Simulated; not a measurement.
# Simulated STM of HfGe2N4, 3 layers, AA', part 3 of 4

Aim: Tersoff-Hamann images and vacuum spectra of HfGe2N4, 3 layers, AA'.

Plane-wave DFT, PBE-D3(BJ), built-in PAW (the session's first sound run).

So far. Step 2 (Relaxing the slab): The lattice constant a goes from 3.020 to 3.137 Å.

## (3) Band densities for the images (continued)

Level of this step: plane-wave DFT, PBE-D3(BJ), built-in PAW; Tersoff-Hamann images.

Band density in the ca plane at fractional y = 0.667, with atoms of Ge and N and Hf within 0.2 Å of it.

Ten steps, logarithmic in the rise over the least value, from '0' (0.03 × 1e-1 Å⁻³) to '9' (9.37 × 1e-1 Å⁻³), each cell a mean:
```
21012212321000001123443213454210100000132122
21012212321000000123443213454210000000132122
43211201211122122112343212343211211221121012
76421100002465454201223333321013545652100001
97532310003689886310113444210025788974100022
97532310003699896310013444110025899974100132
76421100002466464201223333221014555653100001
53211101211232122112343213343112212321111011
```
Columns run along c (16.0 Å, from fractional 0.30 to 0.67 of the cell), rows up along a (3.1 Å). Atoms in or near the plane, at fractional coordinates: Ge at (0.35, 0.33), N at (0.42, 0.33), Hf at (0.50, 0.33), N at (0.58, 0.33), Ge at (0.65, 0.33).

Band density in the ca plane at fractional y = 0.667, with atoms of Ge and N and Hf within 0.2 Å of it.

Ten steps, logarithmic in the rise over the least value, from '0' (0.0 Å⁻³) to '9' (1.4 Å⁻³), each cell a mean:
```
32112222321000001124554324554311100000233222
21012222321000001124554324554311000000233222
54212211211222122123444323444212222221122112
86421100112466554212334444332123555653110001
98632320013689886310114554210025788974100133
98632420013699886310114554210025799974100133
87531100012466564211234444332124556653100001
54312211211233222123444333443212322321122112
```
Columns run along c (16.0 Å, from fractional 0.30 to 0.67 of the cell), rows up along a (3.1 Å). Atoms in or near the plane, at fractional coordinates: Ge at (0.35, 0.33), N at (0.42, 0.33), Hf at (0.50, 0.33), N at (0.58, 0.33), Ge at (0.65, 0.33).

Over the biases and setpoints the corrugation runs from 0.0048 to 0.32 Å.

## (4) Another functional: hamiltonian.xc = "rpbe"

This step: plane-wave DFT, RPBE, built-in PAW; Tersoff-Hamann images, but for the change named below.

The geometry is kept and the functional is RPBE; other changes against the main runs: but for the change named below files and no dispersion term, which doesn't act on the electrons.

Input file input.yaml:

```yaml
crystal:
  lattice:
    - [3.1368191531, 0.0, 0.0]
    - [-1.5684095766, 2.7165650737, 0.0]
    - [0.0, 0.0, 44.0696588698]
  atoms:
    - { symbol: "N", position: [0.0, 0.0, 0.1928764646] }
    - { symbol: Ge, position: [0.3333333333, 0.6666666667, 0.205951449] }
    - { symbol: "N", position: [0.3333333333, 0.6666666667, 0.2483788673] }
    - { symbol: Hf, position: [0.0, 0.0, 0.2760173976] }
    - { symbol: "N", position: [0.3333333333, 0.6666666667, 0.3036380988] }
    - { symbol: Ge, position: [0.3333333333, 0.6666666667, 0.3460211765] }
    - { symbol: "N", position: [0.0, 0.0, 0.3587354935] }
    - { symbol: "N", position: [0.3333333333, 0.6666666667, 0.4172887061] }
    - { symbol: Ge, position: [0.0, 0.0, 0.4299939438] }
    - { symbol: "N", position: [0.0, 0.0, 0.4723781533] }
    - { symbol: Hf, position: [0.3333333333, 0.6666666667, 0.5] }
    - { symbol: "N", position: [0.0, 0.0, 0.5276218467] }
    - { symbol: Ge, position: [0.0, 0.0, 0.5700060562] }
    - { symbol: "N", position: [0.3333333333, 0.6666666667, 0.5827112939] }
    - { symbol: "N", position: [0.0, 0.0, 0.6412645065] }
    - { symbol: Ge, position: [0.3333333333, 0.6666666667, 0.6539788235] }
    - { symbol: "N", position: [0.3333333333, 0.6666666667, 0.6963619012] }
    - { symbol: Hf, position: [0.0, 0.0, 0.7239826024] }
    - { symbol: "N", position: [0.3333333333, 0.6666666667, 0.7516211327] }
    - { symbol: Ge, position: [0.3333333333, 0.6666666667, 0.794048551] }
    - { symbol: "N", position: [0.0, 0.0, 0.8071235354] }
kpoints:
  mp_grid: { grid: [24, 24, 1] }
hamiltonian:
  xc: rpbe
scf:
  occupations: { method: fermi_dirac, width: 0.05 }
  convergence: { dr2_threshold: 1.0e-09 }
  n_extra_bands: 31
efield:
  axis: 3
  dipole_correction: true
  ramp_position: 0.97
  ramp_width: 0.06
output:
  band_densities: [{ e_range: [-2.0, 0] }, { e_range: [0, 2.0] }]
  write_potential: true
  write_density: true
  volumetric_format: npy
```

Command:

```
$ dft run input.yaml --threads 4 --pin off --max-ram 12288MiB --backend cpu --events-out ev --progress --plain --runs-dir out
```

Numbers of over 12 decimals in the logs are rounded to 6 here.

The log of the run:

```text
[...]
Crystal: 21 atoms, lattice volume = 375.534 Å³
Basis set: ecut = 420 eV, 7263 PW (Γ)
Bands: 142, of which v1, the nominal top of the filled ones, is band 111 counted from 1 (110 counted from 0)
Symmetry: 6 space group operations
k-points: 61 of 576 (time reversal used)
[...]
SCF iter   1: F=—  HF=-77639.858988 eV  |F-HF|=—  |Δ(HF+E_count)|=         —  Δρ=6.92e-3  dr2=2.56e-1  ethr=1.77e-3  p=0.000 e·Å  D=3.09e-13 V/Å  ΔV_dip=-0.00 eV  dr2_dipole=6.87e-8  V_vac-E_F(+/−)=5.72/5.72 eV  ⟨swp⟩=6.8  Hψ=31930  notcnv=0  defer=1079
[...]
SCF iter  13: F=-77639.835076 eV  HF=-77639.835076 eV  |F-HF|=2.33e-10  |Δ(HF+E_count)|=  6.11e-10  Δρ=2.68e-7  dr2=6.26e-10  ethr=1.00e-12  p=0.000 e·Å  D=2.08e-7 V/Å  ΔV_dip=-0.00 eV  dr2_dipole=4.06e-12  V_vac-E_F(+/−)=5.62/5.62 eV  ⟨swp⟩=12.8  Hψ=33509  notcnv=0
SCF 1 converged in 13 iterations: F = -77639.835076 eV  dr2 = 6.26e-10
[...]
SCF converged after 13 iterations
Free energy (F): -77639.835076 eV
[...]
Internal energy: -77639.835076 eV  (E = F + TS)
E sigma→0 (E₀):  -77639.835076 eV
Entropy (-TS):   -0.000000 eV (-0.000 meV/atom)
Fermi energy:    6.987704 eV
Dipole field:    D = -0.000002 V/Å  (p = -0.000004 e·Å, saw-weighted, corrected)
Work function:   Φ+ = 5.6200 eV   Φ− = 5.6199 eV
[...]
--- Band table (eV; the first three rows and the last of 61) ---
  k-point 0: bands = [... 107 lower, 5.3747, 5.3747, 5.8265, 6.2638, 7.5434, 7.7126, 7.8923, 8.6393, ... 27 higher]
  k-point 1: bands = [... 107 lower, 5.3481, 5.4995, 5.8804, 6.2766, 7.6917, 7.8465, 8.0166, 8.7551, ... 27 higher]
  k-point 2: bands = [... 107 lower, 5.2871, 5.6389, 5.9546, 6.2769, 8.0482, 8.1731, 8.3158, 9.0515, ... 27 higher]
  k-point 60: bands = [... 107 lower, 5.2055, 5.8639, 5.9126, 5.9192, 8.5454, 8.5564, 8.5585, 11.0054, ... 27 higher]
--- Band densities, each state counted as filled ---
  window                                       electrons  max residual (eV)  cut levels
  e_range: [-2, 0]                             12.687500             2.5e-6           0
  e_range: [0, 2]                               6.114583             4.7e-4           0
```

Wall time 3.4 min (4 threads of Arm Neoverse V1, shared host); peak memory 3.6 GiB; 14 min of CPU time.

Numbers from this step:

| Quantity | Value |
| --- | --- |
| dipole along the normal | -3.67e-6 e·Å |
| decay constant at -2 V | 1.482 Å⁻¹ |
| decay constant at +2 V | 1.068 Å⁻¹ |

Tip height over the top atom over a1 and a2. Constant current at the density 7.098e-05 e/Å^3, sample bias -2 V.

Ten even steps from '0' (2.84 Å) to '9' (3.17 Å):
```
999887654321123456788999
998876543211123456788999
988765432111123456788999
887654321111123456788888
776543211001123456778888
665432110001123456677777
554321100001123455666666
443211000001123445556555
332110000001123344455444
221110000011122333444333
211111111111122223333222
111111111111122222222222
222222222222211111111112
233333333322211100011122
344444444332211000011223
455555554432210000012234
566666655433210000123345
677777665443210001234456
788887765543211112345567
888888766543211123456678
999988765432211223456788
999988765432212234567889
999988765432222345678899
999987654322122345678999
```
Columns: a1 from 0 to 0.958; rows upwards: a2 from 0 to 0.958.

Tip height over the top atom over a1 and a2. Constant current at the density 2.891e-05 e/Å^3, sample bias +2 V.

Ten even steps from '_' (2.943 Å) to '@' (3.040 Å):
```
************************************************
**********##########################************
******##########%%%%%%%%%%%%##########**********
******######%%%%%%%%%%%%%%%%%%######************
****######%%%%@@@@@@@@@@@@%%%%######****++++++++
****####%%%%@@@@@@@@@@@@@@%%%%####****++++++++++
++**####%%@@@@@@@@@@@@@@@@%%####**++++++====++++
++**##%%%%@@@@@@@@@@@@@@%%%%##**++++==========++
++**##%%%%@@@@@@@@@@@@%%%%##**++++==--------==++
++**##%%%%@@@@@@@@@@%%%%##**++====----::----====
++**##%%%%@@@@@@@@%%%%##**++==----::::::::----==
++**##%%%%@@@@@@%%%%##**++==--::::......::::--==
++**##%%%%%%%%%%%%##**++==--::....____....::--==
++**####%%%%%%####**++==--::....______....::--==
++**############**++==--::....________....::--==
++**##########**++++==--::..__________..::--==++
++**########**++++==--::..____________..::--==++
******##******++==----::..__________..::----==++
************++++==--::::............::::--==++++
**********++++====----::::......::::----====++++
**********++++====------::::::::------====++++**
**********++++++======----------======++++++****
**********++++++++++============++++++++++******
**************++++++++++++++++++++++************
```
Columns: a1 from 0 to 0.958; rows upwards: a2 from 0 to 0.958.

The gap is 1.26 eV.

## (5) Another functional: hamiltonian.xc = "r2scan"

This step: plane-wave DFT, r2SCAN, built-in PAW; Tersoff-Hamann images, but for the change named below.

The geometry is kept and the functional is r2SCAN; other changes against the main runs: but for the change named below files, cutoff 420 → 500 and no dispersion term, which doesn't act on the electrons.

Changes to input.yaml since step 4:

```diff
@@ -30,3 +30,3 @@
 hamiltonian:
-  xc: rpbe
+  xc: r2scan
 scf:
```

The log of the run:

```text
[...]
Crystal: 21 atoms, lattice volume = 375.534 Å³
Basis set: ecut = 500 eV, 9521 PW (Γ), exchange–correlation on 96×96×1296 points (64 copies of the dense FFT grid, shifted against one another)
Bands: 142, of which v1, the nominal top of the filled ones, is band 111 counted from 1 (110 counted from 0)
Symmetry: 6 space group operations
k-points: 61 of 576 (time reversal used)
[...]
SCF iter   1: F=—  HF=-77646.403692 eV  |F-HF|=—  |Δ(HF+E_count)|=         —  Δρ=1.04e-2  dr2=4.37e-1  dr2_τ=1.45e0  ethr=1.77e-3  p=0.000 e·Å  D=4.06e-13 V/Å  ΔV_dip=-0.00 eV  dr2_dipole=1.92e-7  V_vac-E_F(+/−)=5.95/5.95 eV  ⟨swp⟩=7.0  Hψ=32648  notcnv=0  defer=1024
[...]
SCF iter  15: F=-77646.665856 eV  HF=-77646.665856 eV  |F-HF|=3.78e-10  |Δ(HF+E_count)|=  5.53e-10  Δρ=1.11e-7  dr2=1.11e-10  dr2_τ=5.20e-12  ethr=1.00e-12  p=-0.000 e·Å  D=-6.33e-7 V/Å  ΔV_dip=0.00 eV  dr2_dipole=2.68e-11  V_vac-E_F(+/−)=5.87/5.87 eV  ⟨swp⟩=2.7  Hψ=24199  notcnv=0
SCF 1 converged in 15 iterations: F = -77646.665856 eV  dr2 = 1.11e-10
[...]
SCF converged after 15 iterations
[...]
Free energy (F): -77646.665856 eV
[...]
Internal energy: -77646.665856 eV  (E = F + TS)
E sigma→0 (E₀):  -77646.665856 eV
Fermi energy:    6.776192 eV
Dipole field:    D = 0.000004 V/Å  (p = 0.000009 e·Å, saw-weighted, corrected)
Work function:   Φ+ = 5.8669 eV   Φ− = 5.8671 eV
[...]
--- Band table (eV; the first three rows and the last of 61) ---
  k-point 0: bands = [... 107 lower, 4.9148, 4.9148, 5.4513, 5.8913, 7.5191, 7.6807, 7.8620, 8.6488, ... 27 higher]
  k-point 1: bands = [... 107 lower, 4.8876, 5.0807, 5.4977, 5.8988, 7.6662, 7.8160, 7.9875, 8.7694, ... 27 higher]
  k-point 2: bands = [... 107 lower, 4.8237, 5.2236, 5.5610, 5.8905, 8.0230, 8.1459, 8.2887, 9.0632, ... 27 higher]
  k-point 60: bands = [... 107 lower, 4.7655, 5.4318, 5.4771, 5.4838, 8.4375, 8.4465, 8.4490, 10.9523, ... 27 higher]
--- Band densities, each state counted as filled ---
  window                                       electrons  max residual (eV)  cut levels
  e_range: [-2, 0]                              8.156250             1.6e-6           0
  e_range: [0, 2]                               6.031250             3.7e-4           0
```

Run time: 7.1 min. Hardware: 4 threads; peak memory 5.1 GiB; 28 min of CPU time.

Numbers from this step:

| Property | Result |
| --- | --- |
| dipole along the normal | 9.23e-6 e·Å |
| decay constant at -2 V | 1.534 Å⁻¹ |
| decay constant at +2 V | 1.125 Å⁻¹ |

Tip height over the top atom over a1 and a2. Constant current at the density 3.906e-05 e/Å^3, sample bias -2 V.

Ten even steps from '0' (2.83 Å) to '9' (3.17 Å):
```
999887654321123456788999
998876543211123456788999
988765432111123456788999
887665321111123566788888
776554211001124556778888
665432210001223456677777
554321100001123455666666
443211000001123445556555
332110000001123344455444
221110000011122333444333
211111111111122223333222
111111211111122222222222
222222222222211111111112
233334333322211100011122
344455444332211000011223
455565554432210000012234
566666655433210000123345
677777665443210001234456
788887765543211112345567
888888766543211123456678
999988765432211223456788
999988765432212234567889
999988765432222345678899
999987654322122345678999
```
Columns: a1 from 0 to 0.958; rows upwards: a2 from 0 to 0.958.

Tip height over the top atom over a1 and a2. Constant current at the density 1.692e-05 e/Å^3, sample bias +2 V.

Ten even steps from '0' (2.94 Å) to '9' (3.05 Å):
```
555555566666666665555555
555566666777776666655555
555666777888877766655555
556667788888887766655555
556678889999888766555445
556778999999987765544444
566788999999887665444444
566789999999876654433344
567889999998876543333334
567889999988765433222334
567889999887654322112234
567888988876543211111234
567788887765432110011234
566778776654321000001234
566777766543210000001234
566666665432110000011234
556666554332100000012334
556665544321100000112344
555555443321110011123344
555555443322111112233445
555554443332222223334445
555554444333333333444455
555555444444444444445555
555555555555555555555555
```
Columns: a1 from 0 to 0.958; rows upwards: a2 from 0 to 0.958.

The gap is 1.62 eV.

## (6) The same run with other settings

This step: plane-wave DFT, PBE-D3(BJ), built-in PAW; Tersoff-Hamann images.

A run with a changed input: it repeats the earlier run that gave the images with kpoints.mp_grid.grid from [24, 24, 1] to [6, 6, 1]; its output block differs too.

Changes to input.yaml since step 5:

```diff
@@ -28,5 +28,6 @@
 kpoints:
-  mp_grid: { grid: [24, 24, 1] }
+  mp_grid: { grid: [6, 6, 1] }
 hamiltonian:
-  xc: r2scan
+  xc: pbe
+  dispersion: d3bj
 scf:
```

The log of the run:

```text
[...]
Crystal: 21 atoms, lattice volume = 375.534 Å³
Basis set: ecut = 420 eV, 7263 PW (Γ)
Bands: 142, of which v1, the nominal top of the filled ones, is band 111 counted from 1 (110 counted from 0)
Symmetry: 6 space group operations
k-points: 7 of 36 (time reversal used)
[...]
SCF iter   1: F=—  HF=-77555.728475 eV  |F-HF|=—  |Δ(HF+E_count)|=         —  Δρ=6.12e-3  dr2=2.11e-1  ethr=1.77e-3  p=0.000 e·Å  D=3.09e-13 V/Å  ΔV_dip=-0.00 eV  dr2_dipole=8.33e-7  V_vac-E_F(+/−)=5.93/5.93 eV  ⟨swp⟩=6.7  Hψ=3673  notcnv=0  defer=117
[...]
SCF iter  13: F=-77555.706415 eV  HF=-77555.706415 eV  |F-HF|=3.49e-10  |Δ(HF+E_count)|=  2.47e-10  Δρ=2.70e-7  dr2=5.01e-10  ethr=1.00e-12  p=0.000 e·Å  D=6.08e-8 V/Å  ΔV_dip=-0.00 eV  dr2_dipole=4.70e-13  V_vac-E_F(+/−)=5.86/5.86 eV  ⟨swp⟩=1.0  Hψ=2286  notcnv=0
SCF 1 converged in 13 iterations: F = -77555.706415 eV  dr2 = 5.01e-10
[...]
SCF converged after 13 iterations
Free energy (F): -77555.706415 eV
[...]
Internal energy: -77555.706414 eV  (E = F + TS)
E sigma→0 (E₀):  -77555.706414 eV
Entropy (-TS):   -0.000000 eV (-0.000 meV/atom)
Fermi energy:    6.753715 eV
Dipole field:    D = -0.000001 V/Å  (p = -0.000001 e·Å, saw-weighted, corrected)
Work function:   Φ+ = 5.8611 eV   Φ− = 5.8611 eV
[...]
--- Band table (eV; the first three rows and the last of 7) ---
  k-point 0: bands = [... 107 lower, 5.2428, 5.2428, 5.6878, 6.1296, 7.3599, 7.5323, 7.7081, 8.4590, ... 27 higher]
  k-point 1: bands = [... 107 lower, 5.0163, 5.5540, 5.7926, 6.0031, 8.4850, 8.5088, 8.5138, 9.2423, ... 27 higher]
  k-point 2: bands = [... 107 lower, 5.0137, 5.1995, 5.3515, 5.4488, 7.7933, 7.8369, 7.8705, 9.4833, ... 27 higher]
  k-point 6: bands = [... 107 lower, 5.0854, 5.7312, 5.7867, 5.7935, 8.3630, 8.3782, 8.3800, 10.7953, ... 27 higher]
--- Band densities, each state counted as filled ---
  window                                       electrons  max residual (eV)  cut levels
  e_range: [-2, 0]                             14.166667             1.1e-6           0
  e_range: [0, 2]                               6.166667             1.5e-4           0
```

Wall time 22 s (4 threads); peak memory 1.4 GiB.

| quantity | this run | earlier run | difference |
| --- | --- | --- | --- |
| decay constant at -2 V (Å⁻¹) | 1.498 | 1.499 | -0.0017 |
| corrugation at -2 V, setpoint from 3 Å (Å) | 0.3078 | 0.3229 | -0.015 |
| decay constant at +2 V (Å⁻¹) | 1.118 | 1.095 | 0.023 |
| corrugation at +2 V, setpoint from 3 Å (Å) | 0.1136 | 0.1023 | 0.011 |

What moves beyond 0.01 in its unit (for the dipole 0.5 % and 5e-5 e·Å, for corrugations under 0.1 Å a tenth of their size): decay constant at +2 V (+0.0231 Å⁻¹), corrugation at -2 V, setpoint from 3 Å (-0.0152 Å) and corrugation at +2 V, setpoint from 3 Å (+0.0113 Å).

The change shows in the results, which are not taken further.

(Continued in part 4 of 4.)

[Logs are printed without paths, hosts, clocks, repeated set-up lines and the standing remarks that a program may print on its own settings, such as how far it seeks lower states.]

[Hosts, paths, dates, database ids (printed as entryN), source tags and the programs' standing remarks are cut or masked in the printed files.]
